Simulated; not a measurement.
Computed results, one entry a study.

```json
{"subject": "Simulated STM of Os(0001)-(√3×√3)R30°-O, hcp site", "lattice_ang": [[4.7458, -0.0, 0.0], [2.3729, 4.11, 0.0], [0.0, 0.0, 24.9333]], "atoms": [["Os", 1.0, 0.3333, 0.3409], ["Os", 0.3333, 0.6667, 0.3409], ["Os", 0.6667, 0.0, 0.3409], ["Os", 1.0, 0.0, 0.4277], ["Os", 0.3333, 0.3333, 0.4277], ["Os", 0.6667, 0.6667, 0.4277], ["Os", 1.0, 0.3333, 0.5158], ["Os", 0.3333, 0.6667, 0.5158], ["Os", 0.6667, 0.0, 0.5132], ["Os", 0.9991, 1.0, 0.6008], ["Os", 0.3342, 0.3325, 0.6008], ["Os", 0.6667, 0.6675, 0.6008], ["O", 0.6667, 0.0, 0.6537]], "method": "plane-wave DFT, PBE, built-in PAW; Tersoff-Hamann images (and 3 further levels or steps)", "program": "unnamed code", "settings_of_one_run": "cutoff 420 eV, 18×18×1 k-mesh, Fermi-Dirac occupations, smearing width 0.05 eV, surface Os(0001)-(√3×√3)R30°-O, hcp site, biases (-0.1, -0.5, -1, 0.1, 0.5, 1) V, heights (3.5) Å, PAW set soft 2", "cost": "6 runs, 4.7 min in all on 4 threads of AMD EPYC 9R14 (Zen 4), shared host (the runs of this entry)", "notes": "This run has no spin polarisation, although Os can carry a moment. The program’s warnings: xc potential rough in thin density. Windows of 0.1 eV or less hold few states of the mesh, so their images are sensitive to sampling. The in-plane cell was held at the value typed in, not relaxed. Spin-orbit coupling is left out, which matters for the bands of elements this heavy.", "results": {"work_function": "5.66 eV", "filled_states_sample_bias_minus_0p1_v_setpoint_the_mean_density_at_3p5_a": "corrugation 0.13 Å, highest over O", "filled_states_sample_bias_minus_0p5_v_setpoint_the_mean_density_at_3p5_a": "corrugation 0.15 Å, highest 1.6 Å off the nearest upper atom (Os)", "filled_states_sample_bias_minus_1_v_setpoint_the_mean_density_at_3p5_a": "corrugation 0.11 Å, highest 1.6 Å off the nearest upper atom (Os)", "empty_states_sample_bias_plus_0p1_v_setpoint_the_mean_density_at_3p5_a": "corrugation 0.18 Å, highest 1.6 Å off the nearest upper atom (Os)", "empty_states_sample_bias_plus_0p5_v_setpoint_the_mean_density_at_3p5_a": "corrugation 0.065 Å, highest over O", "empty_states_sample_bias_plus_1_v_setpoint_the_mean_density_at_3p5_a": "corrugation 0.19 Å, highest over O"}}
```

[Logs are printed without paths, hosts, clocks, repeated set-up lines and the standing remarks that a program may print on its own settings, such as how far it seeks lower states.]

[Hosts, paths, dates, database ids (printed as entryN), source tags and the programs' standing remarks are cut or masked in the printed files.]
